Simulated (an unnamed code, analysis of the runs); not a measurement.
# (CH2)2 chain with thiolate ends, between Au electrodes: current against bias, fitted and tested on a withheld row

System: (CH2)2 chain with thiolate ends, between Au electrodes, 74 Au, 2 S, 2 C and 4 H in the cell. Electrodes: Au; the apex atoms were set 7.463 Å apart; the free molecule is SCCS. Cell as run: a = 8.825, b = 8.825, c = 28.742 Å, angles 90.0, 90.0, 60.0°, 82 atoms. From the study “A homologous series of junctions, from (CH2)2 chain with thiolate ends, between Au (111) faces with adatoms”.

Method: DFT PBE, plane waves, PAW; relaxation of a junction, electrodes held but for their tips; Landauer integrals over the computed T(E), interpolated linearly between its energies (unnamed code). The program's warnings: xc potential rough in thin density. Semilocal functionals put a molecule's frontier levels too near the Fermi level, so conductances off resonance usually come out too high. The mesh of 4 × 4 points across the current is coarse: where the lead's channel count steps, T(E) can show bumps that belong to the mesh. Spin-orbit coupling is left out, which matters for the bands of heavy atoms.

Current from the zero-bias T(E). The two levels move by half the bias each and T(E) is held rigid.

The table, with one value held back:

| bias (V) | current (μA) |
| --- | --- |
| 0 | 0.00 |
| 0.1 | 1.86 |
| 0.2 | 3.86 |
| 0.3 | ? |
| 0.4 | 8.88 |
| 0.5 | 12.20 |
| 0.6 | 16.16 |
| 0.7 | 20.68 |
| 0.8 | 25.44 |

**Question.** Choose a law, fit it, and give the withheld current (bias = 0.3 V).

**Law.** With a transmission fixed at zero bias and a window split evenly, the current is odd in the bias: the first term is the conductance and the next ones follow the change of the transmission across the window. In symbols, I = c1 V + c3 V³ + c5 V⁵, with current in μA.

**Fit.** Least squares on 7 rows gives c1 = 17.8514, c3 = 29.6242 and c5 = -12.152.

| bias (V) | computed | fit | computed − fit |
| --- | --- | --- | --- |
| 0.1 | 1.86 | 1.815 | 0.045 |
| 0.2 | 3.86 | 3.803 | 0.057 |
| 0.4 | 8.88 | 8.912 | -0.032 |
| 0.5 | 12.20 | 12.249 | -0.049 |
| 0.6 | 16.16 | 16.165 | -0.005 |
| 0.7 | 20.68 | 20.615 | 0.065 |
| 0.8 | 25.44 | 25.467 | -0.027 |

In this fit the linear term is a conductance of 0.23 G₀ (G₀ = 77.48 μS).

**Prediction.** At bias = 0.3 V the law predicts 6.126 μA. The computed value is 6.14 μA, 0.014 above the prediction (0.2 % of it). The row lies between fitted rows, so this is an interpolation. The miss is smaller than the rms residual of the fit, 0.044.

Measured cost: 3.3 min on 1 × NVIDIA GB200 (shared by up to 2 runs) with 16 threads of Arm Neoverse V2, shared host (unnamed code, SCF, transmission and DOS, PBE, H2Au37CS, 82 atoms, k-mesh 4×4×1, cutoff 420 eV).

[Hosts, paths, dates, database ids (printed as entryN), source tags and the programs' standing remarks are cut or masked in the printed files.]
